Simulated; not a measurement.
# SiC/ZrN: a contact from a semiconductor to a metal, part 2 of 5

Wanted: barrier heights, local density of states and T(E) for SiC/ZrN. The semiconductor is SiC zinc blende(111), undoped, with its far face capped by hydrogen, and the metal is ZrN rock salt(111), in direct contact. After relaxation the nearest pair at the metal is Zr–Si at 3.08 Å, at a slant. The common net has a side of 3.097 Å, which strains the semiconductor by +0.0 % and the metal by -4.8 %, against typed lattice constants near PBE's. The first steps treat the bulk crystals alone.

PBE DFT, plane waves, PAW files (the session's first sound run).

So far. Step 2 (Layer spacing of the electrode, electrode SiC zinc …): Little changed from the start: no atom moved by 0.005 Å and no cell edge by 0.1 %.

### Step 4. Relaxation

System of this step: SiC/ZrN. The cell holds 18 atoms: 6 C, 6 Si, 3 Zr, 2 N and 1 H. Its edges and angles: a = 3.097 Å, b = 3.097 Å, c = 37.085 Å, α = 90.0°, β = 90.0°, γ = 120.0°. Vacuum lies along c.

The bonds at the contact set its dipole, and with it the barrier heights, so the interface is relaxed first in a short slab. The dipole correction removes the field between the unlike outer faces.

input.yaml reads:

```yaml
crystal:
  lattice:
    - [3.097, 0.0, 0.0]
    - [-1.5485, 2.6820806755, 0.0]
    - [0.0, 0.0, 37.0853525212]
  atoms:
    - { symbol: C, position: [0.0, 0.0, 0.2157185912] }
    - { symbol: Si, position: [0.33333333, 0.66666667, 0.2327662057] }
    - { symbol: C, position: [0.33333333, 0.66666667, 0.283909049] }
    - { symbol: Si, position: [0.66666667, 0.33333333, 0.3009566635] }
    - { symbol: C, position: [0.66666667, 0.33333333, 0.3520995068] }
    - { symbol: Si, position: [0.0, 0.0, 0.3691471213] }
    - { symbol: C, position: [0.0, 0.0, 0.4209195832] }
    - { symbol: Si, position: [0.33333333, 0.66666667, 0.4379671976] }
    - { symbol: C, position: [0.33333333, 0.66666667, 0.489110041] }
    - { symbol: Si, position: [0.66666667, 0.33333333, 0.5061576554] }
    - { symbol: C, position: [0.66666667, 0.33333333, 0.5573004988] }
    - { symbol: Si, position: [0.0, 0.0, 0.5743481132] }
    - { symbol: Zr, position: [0.33333333, 0.66666667, 0.6362555182] }
    - { symbol: "N", position: [0.66666667, 0.33333333, 0.6732619909] }
    - { symbol: Zr, position: [0.0, 0.0, 0.7102684635] }
    - { symbol: "N", position: [0.33333333, 0.66666667, 0.7472749362] }
    - { symbol: Zr, position: [0.66666667, 0.33333333, 0.7842814088] }
    - { symbol: H, position: [0.0, 0.0, 0.1860572849] }
kpoints:
  mp_grid: { grid: [8, 8, 1] }
scf:
  occupations: { method: fermi_dirac, width: 0.1 }
  max_iter: 150
hamiltonian:
  xc: pbe
efield:
  axis: 3
  dipole_correction: true
relax:
  f_tol: 0.04
  max_steps: 60
output:
  forces: true
```

On the command line:

```
$ dft run input.yaml --threads 4 --pin off --max-ram 10240MiB --backend cpu --events-out ev --progress --plain --runs-dir out
```

Numbers of over 12 decimals in the logs are rounded to 6 here.

Output:

```text
[...]
Crystal: 18 atoms, lattice volume = 308.046 Å³
Basis set: ecut = 420 eV, 6003 PW (Γ), exchange–correlation on 48×48×500 points (8 copies of the dense FFT grid, shifted against one another)
Bands: 66, of which v1, the nominal top of the filled ones, is band 48 counted from 1 (47 counted from 0)
Symmetry: 6 space group operations
[...]
k-points: 10 of 64 (time reversal used)
[...]
SCF iter   1: F=—  HF=-18663.599693 eV  |F-HF|=—  |Δ(HF+E_count)|=         —  Δρ=6.24e-3  dr2=1.15e0  ethr=1.77e-3  p=-0.142 e·Å  D=-8.32e-2 V/Å  ΔV_dip=3.09 eV  dr2_dipole=2.07e-1  V_vac-E_F(+/−)=5.24/2.15 eV  ⟨swp⟩=11.3  Hψ=4122  notcnv=0  defer=10
efield: sawtooth ramp at fractional position 0.9352 (placed from the atoms, in the widest stretch of the axis that holds none; the zero of the levels goes with the place), width 0.1000; the density the first Hamiltonian is built on has a dipole p = -0.142 e·Å; the dipole correction subtracts the counter field D = -8.32e-2 V/Å, which shifts the + side's vacuum level by +3.09 eV against the − side's; the planar-averaged density in the ramp window peaks in size at 3.4e-4 e/Å³
[...]
SCF iter   2: F=—  HF=-18663.696174 eV  |F-HF|=—  |Δ(HF+E_count)|=   9.65e-2  Δρ=8.45e-3  dr2=1.28e0  ethr=1.21e-3  p=0.010 e·Å  D=5.64e-3 V/Å  ΔV_dip=-0.21 eV  dr2_dipole=1.59e-1  V_vac-E_F(+/−)=4.54/4.75 eV  ⟨swp⟩=4.8  Hψ=1249  notcnv=0  defer=35
[...]
SCF iter   9: F=-18663.492150 eV  HF=-18663.492152 eV  |F-HF|=1.18e-6  |Δ(HF+E_count)|=   5.94e-6  Δρ=2.04e-5  dr2=4.25e-6  ethr=4.21e-8  p=-0.071 e·Å  D=-4.17e-2 V/Å  ΔV_dip=1.55 eV  dr2_dipole=1.09e-6  V_vac-E_F(+/−)=4.47/2.92 eV  ⟨swp⟩=5.0  Hψ=2105  notcnv=0
WARN: efield: at this solve's end the planar-averaged density reaches 5.95e-5 e/Å³ inside the ramp window [0.9082, 0.0621] (bound 1e-5 e/Å³); the window's nearer edge stands 4.60 Å from this solve's nearest atom along the axis. Its work functions, free energy, forces, stress, dipole, levels and responses can be off, and this figure does not tell by how much. A short vacuum, a low `basis.ecutwfc` or `basis.ecutrho_ratio` and negative occupations (`scf.occupations.method`) can put density there. See the manual's quickstart, § The vacuum guard
SCF 1 converged in 9 iterations: F = -18663.492150 eV  dr2 = 4.25e-6
[...]
relax step   1: F+E_penalty+E_count = -18663.49215047 eV  Δ(F+E_penalty+E_count) = +0.000e0 eV  max|allowed force component| = 1.113e0 eV/Å  Δτ_max = 0.0000 Å  (9 SCF iters, dr2 threshold 4.00e-5 eV, accepted)
[...]
SCF iter   1: F=—  HF=-18663.747671 eV  |F-HF|=—  |Δ(HF+E_count)|=         —  Δρ=9.81e-3  dr2=1.46e0  ethr=1.52e-3  p=-0.071 e·Å  D=-4.17e-2 V/Å  ΔV_dip=1.55 eV  dr2_dipole=4.96e-2  V_vac-E_F(+/−)=4.51/2.96 eV  ⟨swp⟩=1.0  Hψ=2705  notcnv=0  defer=38
efield: sawtooth ramp at fractional position 0.9352 (handed on by an earlier solve), width 0.1000; the density the first Hamiltonian is built on has a dipole p = -0.071 e·Å; the dipole correction subtracts the counter field D = -4.17e-2 V/Å, which shifts the + side's vacuum level by +1.55 eV against the − side's; the planar-averaged density in the ramp window peaks in size at 6.1e-5 e/Å³
[...]
SCF iter   2: F=—  HF=-18663.718180 eV  |F-HF|=—  |Δ(HF+E_count)|=   2.95e-2  Δρ=7.59e-3  dr2=7.80e-1  ethr=1.52e-3  p=-0.106 e·Å  D=-6.24e-2 V/Å  ΔV_dip=2.31 eV  dr2_dipole=1.26e-3  V_vac-E_F(+/−)=4.47/2.16 eV  ⟨swp⟩=4.6  Hψ=1437  notcnv=0  defer=40
[...]
SCF iter   7: F=-18663.591675 eV  HF=-18663.591678 eV  |F-HF|=3.39e-6  |Δ(HF+E_count)|=   2.38e-5  Δρ=9.64e-5  dr2=3.32e-5  ethr=8.16e-8  p=-0.070 e·Å  D=-4.12e-2 V/Å  ΔV_dip=1.53 eV  dr2_dipole=5.61e-9  V_vac-E_F(+/−)=4.47/2.94 eV  ⟨swp⟩=3.6  Hψ=2543  notcnv=0
[...]
SCF 2 converged in 7 iterations: F = -18663.591675 eV  dr2 = 3.32e-5
relax step   2: F+E_penalty+E_count = -18663.59167499 eV  Δ(F+E_penalty+E_count) = -9.952e-2 eV  max|allowed force component| = 9.133e-1 eV/Å  Δτ_max = 0.1945 Å  (7 SCF iters, dr2 threshold 7.75e-5 eV, accepted)
[...]
SCF iter   1: F=—  HF=-18663.693652 eV  |F-HF|=—  |Δ(HF+E_count)|=         —  Δρ=5.75e-3  dr2=8.62e-1  ethr=8.33e-4  p=-0.070 e·Å  D=-4.12e-2 V/Å  ΔV_dip=1.53 eV  dr2_dipole=9.36e-2  V_vac-E_F(+/−)=4.51/2.98 eV  ⟨swp⟩=1.0  Hψ=2337  notcnv=0  defer=53
[...]
eigensolver tolerance schedule calibrated: the retry pair's looser diagonalisation under-reported the residual by θ = 0.08 (0.14/decade); ethr = c·dr2/N_el runs at the constant in force after the calibration composes with the one it found (an armed cap, an earlier calibration), c = 4.9e-2
[...]
SCF iter   2: F=—  HF=-18663.691969 eV  |F-HF|=—  |Δ(HF+E_count)|=   1.68e-3  Δρ=3.78e-3  dr2=3.07e-1  ethr=4.40e-4  p=-0.018 e·Å  D=-1.05e-2 V/Å  ΔV_dip=0.39 eV  dr2_dipole=1.75e-2  V_vac-E_F(+/−)=4.53/4.14 eV  ⟨swp⟩=3.7  Hψ=1626  notcnv=0  defer=57
[...]
SCF iter   7: F=-18663.649570 eV  HF=-18663.649577 eV  |F-HF|=7.33e-6  |Δ(HF+E_count)|=   9.89e-6  Δρ=6.37e-5  dr2=3.16e-5  ethr=2.66e-8  p=-0.067 e·Å  D=-3.94e-2 V/Å  ΔV_dip=1.46 eV  dr2_dipole=4.23e-9  V_vac-E_F(+/−)=4.48/3.02 eV  ⟨swp⟩=5.1  Hψ=2162  notcnv=0
[...]
SCF 3 converged in 7 iterations: F = -18663.649570 eV  dr2 = 3.16e-5
relax step   3: F+E_penalty+E_count = -18663.64956991 eV  Δ(F+E_penalty+E_count) = -5.789e-2 eV  max|allowed force component| = 1.671e-1 eV/Å  Δτ_max = 0.0975 Å  (7 SCF iters, dr2 threshold 5.21e-5 eV, accepted)
[...]
relax step   4: F+E_penalty+E_count = -18663.64906974 eV  Δ(F+E_penalty+E_count) = +5.002e-4 eV  max|allowed force component| = 2.861e-1 eV/Å  Δτ_max = 0.0377 Å  (9 SCF iters, dr2 threshold 1.75e-6 eV, rejected (line search))
[...]
relax step   5: F+E_penalty+E_count = -18663.65280835 eV  Δ(F+E_penalty+E_count) = -3.238e-3 eV  max|allowed force component| = 5.411e-2 eV/Å  Δτ_max = 0.0183 Å  (10 SCF iters, accepted)
SCF iter   1: F=—  HF=-18663.654381 eV  |F-HF|=—  |Δ(HF+E_count)|=         —  Δρ=1.09e-3  dr2=2.95e-2  ethr=1.83e-4  p=-0.062 e·Å  D=-3.67e-2 V/Å  ΔV_dip=1.36 eV  dr2_dipole=4.65e-3  V_vac-E_F(+/−)=4.47/3.11 eV  ⟨swp⟩=2.0  Hψ=1230  notcnv=0  defer=54
[...]
SCF iter   9: F=-18663.653262 eV  HF=-18663.653262 eV  |F-HF|=1.57e-8  |Δ(HF+E_count)|=   9.04e-8  Δρ=2.79e-6  dr2=5.53e-8  ethr=1.05e-10  p=-0.062 e·Å  D=-3.67e-2 V/Å  ΔV_dip=1.36 eV  dr2_dipole=1.75e-9  V_vac-E_F(+/−)=4.46/3.10 eV  ⟨swp⟩=5.3  Hψ=2271  notcnv=0
[...]
SCF 6 converged in 9 iterations: F = -18663.653262 eV  dr2 = 5.53e-8
relax step   6: F+E_penalty+E_count = -18663.65326178 eV  Δ(F+E_penalty+E_count) = -4.534e-4 eV  max|allowed force component| = 9.933e-3 eV/Å  Δτ_max = 0.0151 Å  (9 SCF iters, accepted)
SCF converged after 9 iterations
Free energy (F): -18663.653262 eV
[...]
Internal energy: -18663.558422 eV  (E = F + TS)
E sigma→0 (E₀):  -18663.605842 eV
Entropy (-TS):   -0.094840 eV (-5.269 meV/atom)
Fermi energy:    6.699114 eV
Dipole field:    D = -0.036628 V/Å  (p = -0.062354 e·Å, saw-weighted, corrected)
Work function:   Φ+ = 4.4591 eV (in doubt: plateau slope 1.3e-2 eV/Å)   Φ− = 3.1029 eV
Levels:          The Fermi level and band energies are counted from a zero that moves with the ramp; work functions are not
Vacuum region:   at the solve's end the planar-averaged density reaches 7.96e-5 e/Å³ inside the ramp window [0.9082, 0.0621] (bound 1e-5 e/Å³)
[...]
--- Forces (eV/Å), atoms counted from 1 ---
  atom   1  C     -0.00000000     0.00000000    -0.00137597
  atom   2  Si     0.00000000    -0.00000000    -0.00144001
  atom   3  C     -0.00000000     0.00000000    -0.00126730
  atom   4  Si     0.00000000    -0.00000000     0.00033877
  atom   5  C     -0.00000000     0.00000000    -0.00068547
  atom   6  Si     0.00000000    -0.00000000     0.00013561
  atom   7  C     -0.00000000     0.00000000    -0.00074562
  atom   8  Si     0.00000000    -0.00000000     0.00363736
  atom   9  C     -0.00000000     0.00000000    -0.00166660
  atom  10  Si     0.00000000    -0.00000000     0.00993319
  atom  11  C     -0.00000000     0.00000000    -0.00956625
  atom  12  Si     0.00000000    -0.00000000    -0.00036817
  atom  13  Zr    -0.00000000     0.00000000    -0.00552512
  atom  14  N      0.00000000    -0.00000000     0.00385906
  atom  15  Zr     0.00000000    -0.00000000     0.00123415
  atom  16  N      0.00000000     0.00000000     0.00153050
  atom  17  Zr     0.00000000    -0.00000000     0.00203634
  atom  18  H      0.00000000    -0.00000000    -0.00006391
  max |Σ_I F_I| component: 5.76e-7 eV/Å
--- Relaxed structure (6 steps of the walk, 5 accepted, 0 SCFs on fresh bases) ---
  F+E_penalty+E_count = -18663.65326178 eV   max|allowed force component| = 9.933e-3 eV/Å
  atoms:
    - { symbol: C, position: [-2.90864658520312e-19, 0, 0.215062] }
    - { symbol: Si, position: [0.333333, 0.666667, 0.231137] }
    - { symbol: C, position: [0.333333, 0.666667, 0.282243] }
    - { symbol: Si, position: [0.666667, 0.333333, 0.299316] }
    - { symbol: C, position: [0.666667, 0.333333, 0.350441] }
    - { symbol: Si, position: [-7.374610541426542e-19, 0, 0.367483] }
    - { symbol: C, position: [-1.0212889496953297e-18, 0, 0.418615] }
    - { symbol: Si, position: [0.333333, 0.666667, 0.435661] }
    - { symbol: C, position: [0.333333, 0.666667, 0.486821] }
    - { symbol: Si, position: [0.666667, 0.333333, 0.503827] }
    - { symbol: C, position: [0.666667, 0.333333, 0.555006] }
    - { symbol: Si, position: [-3.2304043598223536e-19, 0, 0.573619] }
    - { symbol: Zr, position: [0.333333, 0.666667, 0.641306] }
    - { symbol: N, position: [0.666667, 0.333333, 0.678335] }
    - { symbol: Zr, position: [1.972471061681603e-18, 0, 0.714719] }
    - { symbol: N, position: [0.333333, 0.666667, 0.751077] }
    - { symbol: Zr, position: [0.666667, 0.333333, 0.787893] }
    - { symbol: H, position: [-3.627709223895687e-19, 0, 0.185239] }
```

Run time: 25 s. Hardware: 4 threads of Arm Neoverse V2, shared host; peak memory 0.82 GiB.

Relaxation path:

| step | energy less that of the first step (eV) | largest force component (eV/Å) |
| --- | --- | --- |
| 1 | 0.0000 | 1.1135 |
| 2 | -0.0995 | 0.9133 |
| 3 | -0.1574 | 0.1671 |
| 4 | -0.1569 | 0.2861 |
| 5 | -0.1607 | 0.0541 |
| 6 | -0.1611 | 0.0099 |

Relaxation step 4 was tried and not accepted.

Forces are held to the 6 operations that the run works with; a distortion that breaks them can't arise in this run.

The atoms that moved most (Å):

| atom | dx | dy | dz | length |
| --- | --- | --- | --- | --- |
| N14 | 0.000 | 0.000 | 0.188 | 0.188 |
| Zr13 | 0.000 | 0.000 | 0.187 | 0.187 |
| Zr15 | 0.000 | 0.000 | 0.165 | 0.165 |
| N16 | 0.000 | 0.000 | 0.141 | 0.141 |
| Zr17 | 0.000 | 0.000 | 0.134 | 0.134 |
| Si10 | 0.000 | 0.000 | -0.086 | 0.086 |
| Si8 | 0.000 | 0.000 | -0.086 | 0.086 |
| C7 | 0.000 | 0.000 | -0.085 | 0.085 |

Numbers from this step:

```
free energy  : -18663.6533 eV
Fermi energy : 6.699 eV
```

The largest force component on a free atom ends at 0.0099 eV/Å. At one or more of this run's solves the program warned of density in the dipole ramp over its bound, where dipole, forces and levels can be off.

(Part 2 of 5 ends here.)

[Logs are printed without paths, hosts, clocks, repeated set-up lines and the standing remarks that a program may print on its own settings, such as how far it seeks lower states.]

[Hosts, paths, dates, database ids (printed as entryN), source tags and the programs' standing remarks are cut or masked in the printed files.]
